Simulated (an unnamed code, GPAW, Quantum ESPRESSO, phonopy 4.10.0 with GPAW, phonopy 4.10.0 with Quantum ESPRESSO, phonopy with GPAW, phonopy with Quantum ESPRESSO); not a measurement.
## Te2Pb (P-6m2): converging finite-displacement phonons

Aim: how the phonons of Te2Pb (P-6m2) from displaced cells move with one setting.

Method: DFT LDA, scalar-relativistic, plane waves, JTH PAW pseudopotentials (first level), in Quantum ESPRESSO 7.5.

Most raw output is cut from this account.

## (1) Starting point

The cell holds 3 atoms: 1 Pb and 2 Te. Cell: a = 4.180 Å, b = 4.180 Å, c = 20.000 Å, α = 90.0°, β = 90.0°, γ = 120.0°. Vacuum lies along c.

## (2) A probe with smearing

A cheap run with smearing and empty bands tells whether the crystal has a gap, which sets the smearing width and the k meshes later on.

This step: DFT LDA, scalar-relativistic, plane waves, PAW; PAW set soft_1 (unnamed code).

File input.yaml:

```yaml
crystal:
  lattice:
    - [4.18, 0.0, 0.0]
    - [-2.09, 3.61999, 0.0]
    - [0.0, 0.0, 20.0]
  atoms:
    - { symbol: Pb, position: [0.333333, 0.666667, 0.5] }
    - { symbol: Te, position: [0.666667, 0.333333, 0.59] }
    - { symbol: Te, position: [0.666667, 0.333333, 0.41] }
kpoints:
  mp_grid: { grid: [6, 6, 1] }
hamiltonian:
  xc: lda
  pseudopotentials: { kind: paw, paw: { folder: soft_1 }, xc_functional: pbe }
scf:
  occupations: { method: gaussian, width: 0.1 }
output:
  forces: true
  stress: true
  eigenvalues: true
```

Run with:

```sh
> dft run input.yaml --threads 4 --pin off --max-ram 9216MiB --backend cpu --events-out ev --progress --plain --runs-dir out
```

Run time: 1.7 s. Hardware: 4 threads of Arm Neoverse V1, shared host; peak memory 0.49 GiB; 5.9 s of CPU time.

Numbers from this step:

| Item | Value |
| --- | --- |
| gap on the k-mesh | 0 eV |
| area per atom | 5.044 Å² |

No gap opens on this mesh, so smearing is kept.

## (3) The level's own cell, Quantum ESPRESSO LDA

A level has its own equilibrium cell, which is sought here; levels that aren't relaxed below take the first one's cell. Plane waves with JTH PAW potentials: the basis doesn't move with the atoms and converges with the cutoff.

This step: DFT LDA, scalar-relativistic, plane waves, JTH PAW pseudopotentials (Quantum ESPRESSO 7.5).

File relax.py:

```python
import os
import numpy as np
from ase.io import read, write
from ase.calculators.espresso import Espresso, EspressoProfile
from ase.constraints import FixSymmetry
from ase.optimize import BFGS
from ase.filters import FrechetCellFilter

def calculator(label):
    return Espresso(profile=EspressoProfile(command='mpirun -n 4 pw.x -nk 4', pseudo_dir=os.path.abspath('pseudo')), directory=label,
                    pseudopotentials={'Pb': 'Pb.upf', 'Te': 'Te.upf'}, kpts=(12, 12, 1),
                    input_data=dict(ecutwfc=54.0, ecutrho=270.0, occupations='smearing', smearing='fd', degauss=0.00735, conv_thr=1e-10,
                                    mixing_beta=0.7, electron_maxstep=200, tprnfor=True, tstress=True, disk_io='none'))

atoms = read('POSCAR')
atoms.set_constraint(FixSymmetry(atoms, symprec=1e-3))
atoms.calc = calculator('relax')
opt = BFGS(FrechetCellFilter(atoms, mask=[1, 1, 0, 0, 0, 1]), trajectory='relax.traj')
if not opt.run(fmax=0.002, steps=80):
    raise RuntimeError('relaxation not converged')
print('cell', atoms.cell.cellpar().round(4), 'volume per atom', round(atoms.get_volume() / len(atoms), 4))
```

File POSCAR:

```
Pb Te
 1.0000000000000000
     4.1799999999999997    0.0000000000000000    0.0000000000000000
    -2.0899999999999999    3.6199900000000000    0.0000000000000000
     0.0000000000000000    0.0000000000000000   20.0000000000000000
 Pb  Te 
   1   2
Direct
  0.3333330000000000  0.6666670000000000  0.5000000000000000
  0.6666670000000000  0.3333330000000000  0.5900000000000000
  0.6666670000000000  0.3333330000000000  0.4100000000000000
```

Run with:

```sh
> python relax.py
```

Relaxation path:

| step | energy less that of the first step (eV) | largest force (eV/Å) | volume (Å³) |
| --- | --- | --- | --- |
| 1 | 0.0000 | 0.9667 | 302.63 |
| 2 | -0.0256 | 0.8890 | 302.57 |
| 3 | -0.2056 | 0.0765 | 298.82 |
| 4 | -0.2389 | 0.0500 | 295.14 |
| 5 | -0.3463 | 0.4418 | 276.61 |
| 6 | -0.4266 | 0.5369 | 260.76 |
| 7 | -0.6162 | 0.3357 | 228.50 |
| 8 | -0.7116 | 0.2385 | 199.97 |
| 9 | -0.7295 | 0.1791 | 204.08 |
| 10 | -0.7380 | 0.0764 | 204.22 |
| 11 | -0.7397 | 0.0081 | 201.51 |
| 12 | -0.7401 | 0.0008 | 202.21 |
| 13 | -0.7401 | 0.0001 | 202.12 |
| 14 | -0.7400 | 0.0004 | 201.90 |
| 15 | -0.7401 | 0.0000 | 202.07 |

| cell as run | before | after | change |
| --- | --- | --- | --- |
| a (Å) | 4.180 | 3.416 | -18.3 % |
| b (Å) | 4.180 | 3.416 | -18.3 % |

The atoms that moved most (Å, along periodic axes as changes of fractional coordinates times the final cell, across vacuum about the mean position):

| atom | dx | dy | dz | length |
| --- | --- | --- | --- | --- |
| Te2 | 0.000 | 0.000 | 0.812 | 0.812 |
| Te3 | 0.000 | 0.000 | -0.812 | 0.812 |

Final coordinates:

```
Pb Te
1.0
     3.41567    0.00000    0.00000
    -1.70783    2.95805    0.00000
     0.00000    0.00000   20.00000
Pb Te
1 2
Direct
  0.33333 0.66667 0.50000
  0.66667 0.33333 0.63060
  0.66667 0.33333 0.36940
```

Numbers from this step:

* area per atom: 3.368 Å²

The cutoff is raised for this step, since the stress converges more slowly than the forces and a low one would shrink the cell.

## (4) Displaced cells, Quantum ESPRESSO LDA (own cell)

At the zone centre all cells move alike, so single atoms of the unit cell are moved, by 0.02 Å along the few directions that symmetry leaves unlike. A plane-wave run of another program serves as the yardstick of the series.

File forces.py:

```python
import os
import numpy as np
from ase.io import read, write
from ase.calculators.espresso import Espresso, EspressoProfile
from glob import glob

def calculator(label):
    return Espresso(profile=EspressoProfile(command='mpirun -n 4 pw.x -nk 4', pseudo_dir=os.path.abspath('pseudo')), directory=label,
                    pseudopotentials={'Pb': 'Pb.upf', 'Te': 'Te.upf'}, kpts=(12, 12, 1),
                    input_data=dict(ecutwfc=40.0, ecutrho=200.0, occupations='smearing', smearing='fd', degauss=0.00735, conv_thr=1e-10,
                                    mixing_beta=0.7, electron_maxstep=200, tprnfor=True, tstress=False, disk_io='none'))

forces = []
for name in sorted(glob('POSCAR-*')):
    atoms = read(name, format='vasp')
    atoms.calc = calculator(name.replace('POSCAR', 'disp'))
    forces.append(atoms.get_forces())
    print(name, 'energy', round(atoms.get_potential_energy(), 6), 'eV  largest force', round(float(abs(forces[-1]).max()), 5), 'eV/A', flush=True)
np.save('forces.npy', np.array(forces))
```

File POSCAR:

```
Pb Te
 1.0000000000000000
     3.4156661999723683    0.0000000000000000    0.0000000000000000
    -1.7078330999861842    2.9580537000239291    0.0000000000000000
     0.0000000000000000    0.0000000000000000   20.0000000000000000
 Pb  Te 
   1   2
Direct
  0.3333333333333334  0.6666666666666666  0.5000000000000000
  0.6666666666666666  0.3333333333333334  0.6306014000000000
  0.6666666666666666  0.3333333333333334  0.3693986000000000
```

File displace.py:

```python
import phonopy
from phonopy.interface.calculator import read_crystal_structure, write_supercells_with_displacements

cell, info = read_crystal_structure('POSCAR', interface_mode='vasp')
ph = phonopy.Phonopy(cell, supercell_matrix=[1, 1, 1], primitive_matrix='P')
ph.generate_displacements(distance=0.02, is_diagonal=False)
write_supercells_with_displacements('vasp', ph.supercell, ph.supercells_with_displacements)
ph.save('phonopy_disp.yaml')
print(len(ph.supercells_with_displacements), 'displaced supercells of', len(ph.supercell), 'atoms')
```

Run with:

```sh
> python displace.py
> python forces.py
```

The largest force components lie between 0.015 and 0.053 eV/Å. The forces are taken at 40 Ry, well under the cutoff of the relaxation, so they carry a larger basis error.

## (5) From forces to phonons, Quantum ESPRESSO LDA (own cell)

Forces over shifts give the constants, symmetry fills in the rest, and the drift of the forces is removed so that the acoustic modes vanish at Γ.

File phonons.py:

```python
import numpy as np
import phonopy

ph = phonopy.load('phonopy_disp.yaml', produce_fc=False, is_nac=False)
f = np.load('forces.npy')
ph.forces = f - f.mean(axis=1, keepdims=True)
ph.produce_force_constants()
ph.symmetrize_force_constants()
ph.run_qpoints([[0, 0, 0]])
print('THz', np.round(ph.qpoints.frequencies[0], 3))
ph.set_irreps([0, 0, 0], degeneracy_tolerance=0.05)
ph.show_irreps()
```

Run with:

```sh
> python phonons.py
```

Numbers from this step:

```yaml
highest_optical_zone_centre_mode_no_lo_to_term: 86.62 cm⁻¹
lowest_optical_zone_centre_mode: 41.54 cm⁻¹
```

No LO-TO term; unit eigenvectors of the mass-weighted matrix. Modes at Γ, with each element's share of the kinetic energy:

| mode | frequency (cm⁻¹) | Pb % | Te % |
| --- | --- | --- | --- |
| 1 | 0.0 | 45 | 55 |
| 2 | 0.0 | 45 | 55 |
| 3 | 0.0 | 45 | 55 |
| 4 | 41.5 | 55 | 45 |
| 5 | 41.5 | 55 | 45 |
| 6 | 49.2 | 0 | 100 |
| 7 | 49.2 | 0 | 100 |
| 8 | 79.1 | 55 | 45 |
| 9 | 86.6 | 0 | 100 |

Displacements in mode 4 (41.5 cm⁻¹), the largest set to 1:
```
Pb1  0.00  1.00  0.00
Te2  0.00 -0.81  0.00
Te3  0.00 -0.81  0.00
```

Displacements in mode 9 (86.6 cm⁻¹), the largest set to 1:
```
Pb1  0.00  0.00  0.00
Te2  0.00  0.00  1.00
Te3  0.00  0.00 -1.00
```

The lowest optical mode at Γ lies at 42 cm⁻¹.

## (6) Forces on displaced atoms, cutoff 800 eV

The cutoff sets the plane-wave basis or, with atomic orbitals, the real-space grid on which the energy ripples as atoms move; second derivatives magnify both errors, so it is scanned. Plane waves don't move with the atoms and converge with the cutoff; the PAW setups add fixed atomic parts.

This step: DFT LDA, scalar-relativistic, plane waves, GPAW PAW setups (GPAW 26.7.0).

File forces.py:

```python
import os
import numpy as np
from ase.io import read, write
from gpaw import GPAW, PW, FermiDirac
from glob import glob
from ase.parallel import parprint, world

def calculator(label):
    return GPAW(mode=PW(800), xc='LDA', kpts={'size': (15, 15, 1), 'gamma': True}, occupations=FermiDirac(0.1),
                convergence={'forces': 1e-4, 'density': 1e-7}, maxiter=200, txt=label + '.txt')

forces = []
for name in sorted(glob('POSCAR-*')):
    atoms = read(name, format='vasp')
    atoms.calc = calculator(name.replace('POSCAR', 'disp'))
    forces.append(atoms.get_forces())
    parprint(name, 'energy', round(atoms.get_potential_energy(), 6), 'eV  largest force', round(float(abs(forces[-1]).max()), 5), 'eV/A', flush=True)
if world.rank == 0:
    np.save('forces.npy', np.array(forces))
```

POSCAR is that of step 4.

displace.py is that of step 4.

Run with:

```sh
> python displace.py
> mpirun -n 4 gpaw python forces.py
```

The largest force components lie between 0.039 and 0.10 eV/Å.

## (7) Force constants by phonopy, cutoff 800 eV

phonons.py is that of step 5.

Run with:

```sh
> python phonons.py
```

The highest optical mode goes from 87 cm⁻¹ in the first run to 82 cm⁻¹ in the same cell.

## (8) The two compared: Quantum ESPRESSO LDA JTH PAW 40 (own cell) and GPAW LDA 800

Modes are matched by rank at each shared wavevector, so modes of unlike symmetry can be paired where their order differs.

Numbers from this step:

```
root-mean-square difference : 3.22 cm⁻¹
largest difference          : 5.52 cm⁻¹
```

Mode numbers are those of the first run; the acoustic modes at Γ are left out. Frequencies side by side, by row:

| q (reciprocal lattice) | mode | Quantum ESPRESSO LDA JTH PAW 40 (own cell) (cm⁻¹) | GPAW LDA 800 (cm⁻¹) |
| --- | --- | --- | --- |
| 0 0 0 | 4 | 41.54 | 39.72 |
| 0 0 0 | 5 | 41.54 | 39.72 |
| 0 0 0 | 6 | 49.18 | 48.77 |
| 0 0 0 | 7 | 49.18 | 48.77 |
| 0 0 0 | 8 | 79.08 | 73.56 |
| 0 0 0 | 9 | 86.62 | 81.66 |

The largest difference on the solved modes is 5.5 cm⁻¹, 6.4 % of the first level's highest frequency, between 79 and 74 cm⁻¹ as paired by rank.

## (9) Forces on displaced atoms, cutoff 200 eV

Edit forces.py of step 6 so:

```diff
@@ -8,3 +8,3 @@
 def calculator(label):
-    return GPAW(mode=PW(800), xc='LDA', kpts={'size': (15, 15, 1), 'gamma': True}, occupations=FermiDirac(0.1),
+    return GPAW(mode=PW(200), xc='LDA', kpts={'size': (15, 15, 1), 'gamma': True}, occupations=FermiDirac(0.1),
                 convergence={'forces': 1e-4, 'density': 1e-7}, maxiter=200, txt=label + '.txt')
```

POSCAR is that of step 6.

displace.py is that of step 6.

Run with:

```sh
> python displace.py
> mpirun -n 4 gpaw python forces.py
```

The largest force components lie between 0.027 and 0.082 eV/Å.

## (10) Force constants by phonopy, cutoff 200 eV

phonons.py is that of step 7.

Run with:

```sh
> python phonons.py
```

The highest optical mode goes from 87 cm⁻¹ in the first run to 83 cm⁻¹ in the same cell.

## (11) The two compared: Quantum ESPRESSO LDA JTH PAW 40 (own cell) and GPAW LDA 200

Modes are paired by rank here, not by symmetry.

Numbers from this step:

```
root-mean-square difference : 3.53 cm⁻¹
largest difference          : 5.53 cm⁻¹
```

Mode numbers are those of the first run; the acoustic modes at Γ are left out. Frequencies side by side, by row:

| q (reciprocal lattice) | mode | Quantum ESPRESSO LDA JTH PAW 40 (own cell) (cm⁻¹) | GPAW LDA 200 (cm⁻¹) |
| --- | --- | --- | --- |
| 0 0 0 | 4 | 41.54 | 47.07 |
| 0 0 0 | 5 | 41.54 | 47.07 |
| 0 0 0 | 6 | 49.18 | 50.24 |
| 0 0 0 | 7 | 49.18 | 50.24 |
| 0 0 0 | 8 | 79.08 | 79.89 |
| 0 0 0 | 9 | 86.62 | 83.37 |

The largest difference on the solved modes is 5.5 cm⁻¹, 6.4 % of the first level's highest frequency, between 42 and 47 cm⁻¹ as paired by rank.

## (12) Forces on displaced atoms, cutoff 300 eV

Edit forces.py of step 9 so:

```diff
@@ -8,3 +8,3 @@
 def calculator(label):
-    return GPAW(mode=PW(200), xc='LDA', kpts={'size': (15, 15, 1), 'gamma': True}, occupations=FermiDirac(0.1),
+    return GPAW(mode=PW(300), xc='LDA', kpts={'size': (15, 15, 1), 'gamma': True}, occupations=FermiDirac(0.1),
                 convergence={'forces': 1e-4, 'density': 1e-7}, maxiter=200, txt=label + '.txt')
```

POSCAR is that of step 9.

displace.py is that of step 9.

Run with:

```sh
> python displace.py
> mpirun -n 4 gpaw python forces.py
```

The largest force components lie between 0.033 and 0.094 eV/Å.

## (13) From forces to phonons, cutoff 300 eV

phonons.py is that of step 10.

Run with:

```sh
> python phonons.py
```

The highest optical mode goes from 87 cm⁻¹ in the first run to 81 cm⁻¹ in the same cell.

## (14) The two compared: Quantum ESPRESSO LDA JTH PAW 40 (own cell) and GPAW LDA 300

Numbers from this step:

```
root-mean-square difference : 3.83 cm⁻¹
largest difference          : 6.68 cm⁻¹
```

Mode numbers are those of the first run; the acoustic modes at Γ are left out. Frequencies side by side, by row:

| q (reciprocal lattice) | mode | Quantum ESPRESSO LDA JTH PAW 40 (own cell) (cm⁻¹) | GPAW LDA 300 (cm⁻¹) |
| --- | --- | --- | --- |
| 0 0 0 | 4 | 41.54 | 39.02 |
| 0 0 0 | 5 | 41.54 | 39.02 |
| 0 0 0 | 6 | 49.18 | 48.27 |
| 0 0 0 | 7 | 49.18 | 48.27 |
| 0 0 0 | 8 | 79.08 | 72.4 |
| 0 0 0 | 9 | 86.62 | 81.23 |

The largest difference on the solved modes is 6.7 cm⁻¹, 7.7 % of the first level's highest frequency, between 79 and 72 cm⁻¹ as paired by rank.

## (15) Displaced cells, cutoff 400 eV

Edit forces.py of step 12 so:

```diff
@@ -8,3 +8,3 @@
 def calculator(label):
-    return GPAW(mode=PW(300), xc='LDA', kpts={'size': (15, 15, 1), 'gamma': True}, occupations=FermiDirac(0.1),
+    return GPAW(mode=PW(400), xc='LDA', kpts={'size': (15, 15, 1), 'gamma': True}, occupations=FermiDirac(0.1),
                 convergence={'forces': 1e-4, 'density': 1e-7}, maxiter=200, txt=label + '.txt')
```

POSCAR is that of step 12.

displace.py is that of step 12.

Run with:

```sh
> python displace.py
> mpirun -n 4 gpaw python forces.py
```

The largest force components lie between 0.041 and 0.10 eV/Å.

## (16) From forces to phonons, cutoff 400 eV

phonons.py is that of step 13.

Run with:

```sh
> python phonons.py
```

The highest optical mode goes from 87 cm⁻¹ in the first run to 82 cm⁻¹ in the same cell.

## (17) The two compared: Quantum ESPRESSO LDA JTH PAW 40 (own cell) and GPAW LDA 400

Worked out from the results:

```yaml
root_mean_square_difference: 3.16 cm⁻¹
largest_difference: 5.42 cm⁻¹
```

Mode numbers are those of the first run; the acoustic modes at Γ are left out. Frequencies side by side, by row:

| q (reciprocal lattice) | mode | Quantum ESPRESSO LDA JTH PAW 40 (own cell) (cm⁻¹) | GPAW LDA 400 (cm⁻¹) |
| --- | --- | --- | --- |
| 0 0 0 | 4 | 41.54 | 39.79 |
| 0 0 0 | 5 | 41.54 | 39.79 |
| 0 0 0 | 6 | 49.18 | 48.8 |
| 0 0 0 | 7 | 49.18 | 48.8 |
| 0 0 0 | 8 | 79.08 | 73.66 |
| 0 0 0 | 9 | 86.62 | 81.7 |

The largest difference on the solved modes is 5.4 cm⁻¹, 6.3 % of the first level's highest frequency, between 79 and 74 cm⁻¹ as paired by rank.

## (18) Forces on displaced atoms, cutoff 550 eV

Edit forces.py of step 15 so:

```diff
@@ -8,3 +8,3 @@
 def calculator(label):
-    return GPAW(mode=PW(400), xc='LDA', kpts={'size': (15, 15, 1), 'gamma': True}, occupations=FermiDirac(0.1),
+    return GPAW(mode=PW(550), xc='LDA', kpts={'size': (15, 15, 1), 'gamma': True}, occupations=FermiDirac(0.1),
                 convergence={'forces': 1e-4, 'density': 1e-7}, maxiter=200, txt=label + '.txt')
```

POSCAR is that of step 15.

displace.py is that of step 15.

Run with:

```sh
> python displace.py
> mpirun -n 4 gpaw python forces.py
```

The largest force components lie between 0.039 and 0.10 eV/Å.

## (19) From forces to phonons, cutoff 550 eV

phonons.py is that of step 16.

Run with:

```sh
> python phonons.py
```

The highest optical mode goes from 87 cm⁻¹ in the first run to 82 cm⁻¹ in the same cell.

## (20) The two compared: Quantum ESPRESSO LDA JTH PAW 40 (own cell) and GPAW LDA 550

Worked out from the results:

* root-mean-square difference: 3.2 cm⁻¹
* largest difference: 5.49 cm⁻¹

Mode numbers are those of the first run; the acoustic modes at Γ are left out. Frequencies side by side, by row:

| q (reciprocal lattice) | mode | Quantum ESPRESSO LDA JTH PAW 40 (own cell) (cm⁻¹) | GPAW LDA 550 (cm⁻¹) |
| --- | --- | --- | --- |
| 0 0 0 | 4 | 41.54 | 39.73 |
| 0 0 0 | 5 | 41.54 | 39.73 |
| 0 0 0 | 6 | 49.18 | 48.8 |
| 0 0 0 | 7 | 49.18 | 48.8 |
| 0 0 0 | 8 | 79.08 | 73.59 |
| 0 0 0 | 9 | 86.62 | 81.68 |

The largest difference on the solved modes is 5.5 cm⁻¹, 6.3 % of the first level's highest frequency, between 79 and 74 cm⁻¹ as paired by rank.

## (21) All levels side by side

Results are set side by side.

Optical modes at the zone centre, no LO-TO term. Levels:

| level | volume (Å³/atom) | highest (cm⁻¹) | median (cm⁻¹) | lowest optical (cm⁻¹) | imaginary modes |
| --- | --- | --- | --- | --- | --- |
| Quantum ESPRESSO LDA JTH PAW 40 (own cell) | 67.36 | 86.6 | 49.2 | 41.5 | 0 |
| GPAW LDA 800 | 67.36 | 81.7 | 48.8 | 39.7 | 0 |
| GPAW LDA 200 | 67.36 | 83.4 | 50.2 | 47.1 | 0 |
| GPAW LDA 300 | 67.36 | 81.2 | 48.3 | 39 | 0 |
| GPAW LDA 400 | 67.36 | 81.7 | 48.8 | 39.8 | 0 |
| GPAW LDA 550 | 67.36 | 81.7 | 48.8 | 39.7 | 0 |

The highest mode spans 81.2 to 86.6 cm⁻¹ over the rows.

## (22) Summary of results

| Property | Result |
| --- | --- |
| space group after relaxation | P-6m2 |
| highest and lowest optical mode, Quantum ESPRESSO LDA JTH PAW 40 (own cell) | 87 and 42 cm⁻¹ |
| highest and lowest optical mode, GPAW LDA 800 | 82 and 40 cm⁻¹ |
| highest and lowest optical mode, GPAW LDA 200 | 83 and 47 cm⁻¹ |
| highest and lowest optical mode, GPAW LDA 300 | 81 and 39 cm⁻¹ |
| highest and lowest optical mode, GPAW LDA 400 | 82 and 40 cm⁻¹ |
| highest and lowest optical mode, GPAW LDA 550 | 82 and 40 cm⁻¹ |
| highest optical zone-centre mode (no LO-TO term) (first level) | 86.6 cm⁻¹ |

What this shows: Beside GPAW LDA 800, GPAW LDA 400 and GPAW LDA 550 hold all modes within the tolerance of 1 cm⁻¹, while GPAW LDA 200 moves one by 7.4 cm⁻¹. Against the plane-wave reference GPAW LDA 800 misses by 3.7 % of its highest frequency (root mean square), an offset that the series doesn't resolve (program, basis, potentials). With Quantum ESPRESSO LDA the optical modes of Te2Pb at the zone centre run from 42 to 87 cm⁻¹, so it is stable at Γ. No row of the table has an imaginary mode at the zone centre; other wavevectors were not solved. All members share one cell. These are harmonic frequencies at zero temperature: anharmonic shifts and linewidths and thermal expansion are left out. Spin-orbit coupling is left out, which can matter for the heavy elements here. The sheet is repeated along c with vacuum between and no cut of the Coulomb interaction. The functional closes or nearly closes the gap here, so the crystal was run with smearing as for a metal, whatever it is in nature. The unnamed code's run uses PAW files made for PBE under another functional. The sheet was typed on a prototype. The electrons are smeared by 0.1 eV in the forces, which acts like an electron temperature; in a metal or semimetal, modes can move by several per cent with it and with the k mesh.

[Host names and launcher messages were left out of these logs when they were recorded.]

[Logs are printed without paths, hosts, clocks, repeated set-up lines and the standing remarks that a program may print on its own settings, such as how far it seeks lower states.]

[Hosts, paths, dates, database ids (printed as entryN), source tags and the programs' standing remarks are cut or masked in the printed files.]
